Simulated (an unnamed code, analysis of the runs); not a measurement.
## (CH2)8 chain with thiolate ends, between Cu electrodes: current against bias, fitted and tested on a withheld row

System: (CH2)8 chain with thiolate ends, between Cu electrodes, 47 Cu, 2 S, 8 C and 16 H in the cell. Electrodes: Cu; the apex atoms were set 13.114 Å apart; the free molecule is SCCCCCCCCS. Cell as run: a = 7.700, b = 7.700, c = 25.395 Å, angles 90.0, 90.0, 60.0°, 73 atoms. From the study “(CH2)8 chain with thiolate ends, between Cu (111) faces with adatoms”.

Method: DFT PBE, plane waves, PAW; relaxation of a junction, electrodes held but for their tips; Landauer integrals over the computed T(E), interpolated linearly between its energies (unnamed code). Semilocal functionals put a molecule's frontier levels too near the Fermi level, so conductances off resonance usually come out too high. The mesh of 4 × 4 points across the current is coarse: where the lead's channel count steps, T(E) can show bumps that belong to the mesh. The free region is short: held atoms still bear up to 0.7 eV/Å after a relaxation. A cell with an odd number of electrons ran without spin; a level of the scatterer near the Fermi level could split if spin were allowed. The cutoff lies under the value recommended for these files.

Current from the zero-bias T(E). The two levels move by half the bias each and T(E) is held rigid.

Results; the value marked ? is withheld:

```
bias (V)  current (μA)
       0       0.00000
     0.1       0.00299
     0.2       0.00606
     0.3       0.00877
     0.4       0.01111
     0.5       0.01341
     0.6             ?
     0.7       0.01933
     0.8       0.02348
```

What current should the row at bias = 0.6 V hold? Fit a suitable law to the other rows.

**Law.** With a transmission fixed at zero bias and a window split evenly, the current is odd in the bias: the first term is the conductance and the next ones follow the change of the transmission across the window. In symbols, I = c1 V + c3 V³ + c5 V⁵, with current in μA.

**Fit.** Least squares on 7 rows gives c1 = 0.0306012, c3 = -0.0216936 and c5 = 0.0310111.

```
bias (V)  computed       fit  computed − fit
     0.1   0.00299  0.003039       -0.000049
     0.2   0.00606  0.005957        0.000103
     0.3   0.00877  0.008670        0.000100
     0.4   0.01111  0.011170       -0.000060
     0.5   0.01341  0.013558       -0.000148
     0.7   0.01933  0.019192        0.000138
     0.8   0.02348  0.023536       -0.000056
```

In this fit the linear term is a conductance of 4.0e-4 G₀ (G₀ = 77.48 μS).

**Prediction.** At bias = 0.6 V the law predicts 0.016086 μA. The computed value is 0.01602 μA, 0.000066 below the prediction (0.4 % of it). The row lies between fitted rows, so this is an interpolation. The miss is smaller than the rms residual of the fit, 0.000100.

The run (unnamed code, SCF, transmission and DOS, PBE, Cu47H16C8S2, 73 atoms, k-mesh 4×4×1, cutoff 420 eV) took 89 min on 8 threads of Arm Neoverse N1, shared host.

[Logs are printed without paths, hosts, clocks, repeated set-up lines and the standing remarks that a program may print on its own settings, such as how far it seeks lower states.]

[Hosts, paths, dates, database ids (printed as entryN), source tags and the programs' standing remarks are cut or masked in the printed files.]
